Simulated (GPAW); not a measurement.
## Dielectric function and optical constants of C

Aim: the dielectric function of C, and the optical constants that follow from it. The cell comes from an older database entry, whose edges can differ from later determinations, mostly by under a per cent.

Calculated with GPAW 26.7.0; DFT, PBE, plane-wave PAW (GPAW data sets), scalar-relativistic, RPA, optical limit.

The database entry behind the starting cell differs from later determinations by our own check (an axis about 1.2 % long against later determinations), so it need not match the best structure at ambient conditions.

## Step 1: The structure

Symmetry: P6_3mc, No. 186, hexagonal system. Conventional cell: a = 2.470 Å, b = 2.470 Å, c = 6.790 Å, α = 90.00°, β = 90.00°, γ = 120.00°. Nearest to C lie 3 C at 1.43 Å. Nearest to C lie 3 C at 1.43 Å.

## Step 2: Ground state

The self-consistent density comes first; it also tells whether there is a gap, which decides the occupations and the need for a Drude term.

This step: DFT, PBE, plane-wave PAW (GPAW data sets), scalar-relativistic, ground state (GPAW 26.7.0).

gs.py

```python
from ase import Atoms
from ase.dft.bandgap import bandgap
from gpaw import GPAW, PW, FermiDirac

atoms = Atoms(['C', 'C', 'C', 'C'],
              cell=[[2.469999999972, 0.000000000000, 0.000000000000],
                    [-1.234999999986, 2.139082747324, 0.000000000000],
                    [0.000000000000, 0.000000000000, 6.790000000000]],
              scaled_positions=[[0.666666666667, 0.333333333333, 0.505000000000],
                                [0.333333333333, 0.666666666667, 0.005000000000],
                                [0.000000000000, 0.000000000000, 0.500000000000],
                                [0.000000000000, 0.000000000000, 0.000000000000]],
              pbc=[True, True, True])
atoms.calc = GPAW(mode=PW(450), xc='PBE', kpts={'size': (12, 12, 4), 'gamma': True},
                  occupations=FermiDirac(0.05), maxiter=150, txt='gs.txt')
print('energy (eV)', atoms.get_potential_energy())
print('Fermi level (eV)', atoms.calc.get_fermi_level())
print('valence electrons', atoms.calc.get_number_of_electrons())
print('gap (eV)', bandgap(atoms.calc, output=None)[0])
print('direct gap (eV)', bandgap(atoms.calc, direct=True, output=None)[0])
atoms.calc.write('gs.gpw')
```

The run is started by

```console
$ OMP_NUM_THREADS=1 python gs.py
```

Numbers of over 12 decimals in the logs are rounded to 6 here.

What it wrote:

```text
__  _  _
 | _ |_)|_||  |
 |__||  | ||/\| - 26.7.0

Versions:
  Python: 3.12.14
  ASE:    3.29.0
  Numpy:  2.5.5
  Scipy:  1.18.1
  Libxc:  7.0.0

Input parameters:
  mode=PW(ecut=450.000000),
  kpts=MonkhorstPack(size=(12, 12, 4), gamma=True),
  maxiter=150,
  occupations=Occupations(name='fermi-dirac', width=0.05, fixmagmom=False),
  xc=XC(name='PBE')

Diagonalizing LCAO Hamiltonian
Converting LCAO to pw mode

       C   C

       CC

Atoms  # Å, Bohr magnetons
|   | symbol |         x |        y |        z |    initial magnetic moments |
| 0 |      C |  1.235000 | 0.713028 | 3.428950 | ( 0.0000,  0.0000,  0.0000) |
| 1 |      C | -0.000000 | 1.426055 | 0.033950 | ( 0.0000,  0.0000,  0.0000) |
| 2 |      C |  0.000000 | 0.000000 | 3.395000 | ( 0.0000,  0.0000,  0.0000) |
| 3 |      C |  0.000000 | 0.000000 | 0.000000 | ( 0.0000,  0.0000,  0.0000) |

Unit cell  # Å
| periodic |         x |        y |        z |  lengths |     angles |
|      yes |  2.470000 | 0.000000 | 0.000000 | 2.470000 |  90.000000 |
|      yes | -1.235000 | 2.139083 | 0.000000 | 2.470000 |  90.000000 |
|      yes |  0.000000 | 0.000000 | 6.790000 | 6.790000 | 120.000000 |

Number of symmetries: 6
Symmetry operations  # r_c * U_cc + t_c -> r_c
|   | kind |            matrix            |
| 0 |  σ   |  1, 1, 0,  0,-1, 0,  0, 0, 1 |
| 1 |  E   |  1, 0, 0,  0, 1, 0,  0, 0, 1 |
| 2 |  C3  |  0, 1, 0, -1,-1, 0,  0, 0, 1 |
| 3 |  σ   |  0,-1, 0, -1, 0, 0,  0, 0, 1 |
| 4 |  σ   | -1, 0, 0,  1, 1, 0,  0, 0, 1 |
| 5 |  C3  | -1,-1, 0,  1, 0, 0,  0, 0, 1 |

BZ-sampling:
  Number of BZ points: 576
  Number of IBZ points: 69

  Monkhorst-Pack size: [12, 12, 4]
  Monkhorst-Pack shift: [0.041667, 0.041667, 0.125]

K-points  # in reciprocal-cell coordinates
|     |                                coordinates |     weight |
|   0 | ( -0.00000000,  -0.00000000,   0.00000000) | 0.00173611 |
|   1 | ( -0.00000000,  -0.00000000,   0.25000000) | 0.00347222 |
|   2 | ( -0.00000000,  -0.00000000,   0.50000000) | 0.00173611 |
|   3 | (  0.08333333,  -0.00000000,  -0.25000000) | 0.01041667 |
|   4 | (  0.08333333,  -0.00000000,   0.00000000) | 0.01041667 |
|   5 | (  0.08333333,  -0.00000000,   0.25000000) | 0.01041667 |
|   6 | (  0.08333333,  -0.00000000,   0.50000000) | 0.01041667 |
|   7 | (  0.16666667,  -0.08333333,   0.00000000) | 0.01041667 |
|   8 | (  0.16666667,  -0.08333333,   0.25000000) | 0.02083333 |
|   9 | (  0.16666667,  -0.08333333,   0.50000000) | 0.01041667 |
| ... |                                            |            |
|  68 | (  0.50000000,   0.50000000,   0.50000000) | 0.00520833 |

Plane wave coefficients: 798
Cutoff: 450.000000 eV

Spin-components: 1 (collinear spins)
Bands:           14
Projectors:      20
Spin-degeneracy: 2
Datatype:        complex128

Parallelization:
  kpt:    1
  domain: 1
  band:   1

Density:
  Valence electrons: 16.0
  Components: 1
  Grid points: [14 14 35]
  Charge: 0.0  # |e|

Potential:
  Grid points: [14 14 35]

species:
  C:
    name:    Carbon
    id:
    Z:       6.0
    valence: 4
    core:    2
    charge:  0.0  # [|e|]
    compensation charges:
      type: gauss
      rc: 0.20  # [Å]
      lmax: 2
    cutoffs:
      filter: 1.14  # [Å]
      core: 1.14  # [Å]
    projectors
    | kind |    occ | energy [eV] | rcut [Å] |
    |   2s |  2.000 |     -13.751 |    0.635 |
    |   2p |  2.000 |      -5.284 |    0.635 |
    |    s |        |      13.461 |    0.635 |
    |    p |        |      21.927 |    0.635 |
    |    d |        |       0.000 |    0.635 |

    Using partial waves for C as LCAO basis

Reference energy: -4110.512462  # eV

eigensolver:
  PPCG
  Converge bands: occupied
  niter=2

density mixing:
  MSR1-Mixer
  Pratt-step length: 0.05
  Maximum mixing coefficient: 0.75
  Old densities: 10
  SVD Regularization: 0.005
  Good broyden scale: 1.0
  Trust region scale: 1.0
  Backstep threshold: 4.0
  History deletion threshold: 6.0
  Fourier metric: weight=20.0, sigma=0.015

occupation numbers:
  Fermi-Dirac:
    width: 0.0500  # eV

poisson solver:
  ecut: 3600.000000  # eV

xc functional:
  name: PBE with 2 nearest neighbor stencil

convergence criteria:
- Maximum [total energy] change in last 3 cyles: 0.0005 eV / valence electron
- Maximum integral of absolute [dens]ity change: 0.0001 electrons / valence electron
- Maximum integral of absolute [eigenst]ate change: 4e-08 eV^2 / valence electron
maximum number of iterations: 150

SCF iterations
|iter     |      energy | eigst |  dens |
|iter:   1||  -38.584704 | +0.57 |       |
|iter:   2||  -38.336302 | -1.62 | -0.76 |
|iter:   3||  -36.694296 | -0.95 | -0.79 |
|iter:   4||  -36.708342 | -2.57 | -1.60 |
|iter:   5||  -36.712617 | -3.99 | -2.00 |
|iter:   6||  -36.712644c| -5.49 | -3.16 |
|iter:   7||  -36.712646c| -6.32 | -3.48 |
|iter:   8||  -36.712648c| -7.09 | -3.76 |
|iter:   9||  -36.712647c| -7.81c| -4.18c|

Converged in 9 steps
SCF loop duration: 13.677 s (1.520 s/step)
Energy contributions relative to reference atoms: (reference = -4110.512462)

Energy contributions:
  Kinetic:          33.016910
  Coulomb:         -34.138918
  Zero:              0.021240
  External:          0.000000
  Xc:              -35.610681
  Entropy:          -0.002396
  Spinorbit:         0.000000
  ----------------------------
  Free energy:     -36.713845
  Extrapolated:    -36.712647

dipole moment: (-4.887656, -8.465657, -26.139503)  # |e|*Ang

Fermi level: 6.011
Eigenvalues  # (at kpt = [-0.000, -0.000, 0.000])
| band index |      eig [eV] | occ [0-2] |
|          0 |       -13.583 |     2.000 |
|          1 |       -13.308 |     2.000 |
|          2 |        -2.408 |     2.000 |
|          3 |        -0.553 |     2.000 |
|          4 |         2.999 |     2.000 |
|          5 |         2.999 |     2.000 |
|          6 |         3.019 |     2.000 |
|          7 |         3.019 |     2.000 |
|          8 |        10.206 |     0.000 |
|          9 |        14.306 |     0.000 |
|         10 |        14.306 |     0.000 |
|         11 |        14.348 |     0.000 |
|         12 |        14.348 |     0.000 |
|         13 |        16.334 |     0.000 |

No gap
No difference between direct/indirect transitions

--- standard output ---
energy (eV) -36.712647
Fermi level (eV) 6.011347
valence electrons 16.0
gap (eV) 0.0
direct gap (eV) 0.0
```

Run time: 16 s. Hardware: 1 thread of Arm Neoverse V1, shared host; peak memory 0.14 GiB.

Read-outs, printed or worked out from the files:

| Quantity | Value |
| --- | --- |
| energy | -36.71 eV |
| Fermi energy | 6.011 eV |
| electrons | 16 |

There are states at the Fermi level within the smearing, so the occupations stay smeared and the carriers get a Drude term.

## Step 3: Bands for the response

The response needs many more empty bands than the density does.

This step: DFT, PBE, plane-wave PAW (GPAW data sets), scalar-relativistic, bands at fixed density (GPAW 26.7.0).

nscf.py

```python
from ase.dft.bandgap import bandgap
from gpaw import GPAW, FermiDirac

calc = GPAW('gs.gpw').fixed_density(kpts={'size': (18, 18, 6), 'gamma': True}, nbands=34, convergence={'bands': 28},
                                    occupations=FermiDirac(0.05), txt='nscf.txt')
print('gap (eV)', bandgap(calc, output=None)[0])
print('direct gap (eV)', bandgap(calc, direct=True, output=None)[0])
print('top band over the Fermi level (eV)', min(calc.get_eigenvalues(kpt=k)[27] for k in range(len(calc.get_ibz_k_points()))) - calc.get_fermi_level())
calc.write('full.gpw', mode='all')
```

The run is started by

```console
$ OMP_NUM_THREADS=1 python nscf.py
```

What it wrote:

```text
Diagonalizing LCAO Hamiltonian
Converting LCAO to pw mode
convergence criteria:
- Maximum integral of absolute [eigenst]ate change: 4e-08 eV^2 / valence electron
maximum number of iterations: 150

SCF iterations
|iter     |      energy | eigst |  dens |
|iter:   1||             | +2.88 |       |
|iter:   2||             | +1.35 |       |
|iter:   3||             | -0.36 |       |
|iter:   4||             | -1.81 |       |
|iter:   5||             | -3.23 |       |
|iter:   6||             | -4.24 |       |
|iter:   7||             | -5.20 |       |
|iter:   8||             | -5.99 |       |
|iter:   9||             | -6.97 |       |
|iter:  10||             | -7.57c|       |
SCF steps: 10
  __  _  _
 | _ |_)|_||  |
 |__||  | ||/\| - 26.7.0

Versions:
  Python: 3.12.14
  ASE:    3.29.0
  Numpy:  2.5.5
  Scipy:  1.18.1
  Libxc:  7.0.0

Input parameters:
  mode=PW(ecut=450.000000),
  convergence={'bands': 28},
  gpts=array([14, 14, 35]),
  kpts=MonkhorstPack(size=(18, 18, 6), gamma=True),
  maxiter=150,
  nbands=34,
  occupations=Occupations(name='fermi-dirac', width=0.05, fixmagmom=False),
  parallel={},
  xc=XC(name='PBE')

--- standard output ---
gap (eV) 0.0
direct gap (eV) 0.0
top band over the Fermi level (eV) 27.787922
```

It took 98 s on 1 thread; peak memory 0.26 GiB.

(Part 1 of 2 ends here.)

[Machine, clock and banner lines and Python warnings are left out of the logs.]

[Logs are printed without paths, hosts, clocks, repeated set-up lines and the standing remarks that a program may print on its own settings, such as how far it seeks lower states.]

[Hosts, paths, dates, database ids (printed as entryN), source tags and the programs' standing remarks are cut or masked in the printed files.]
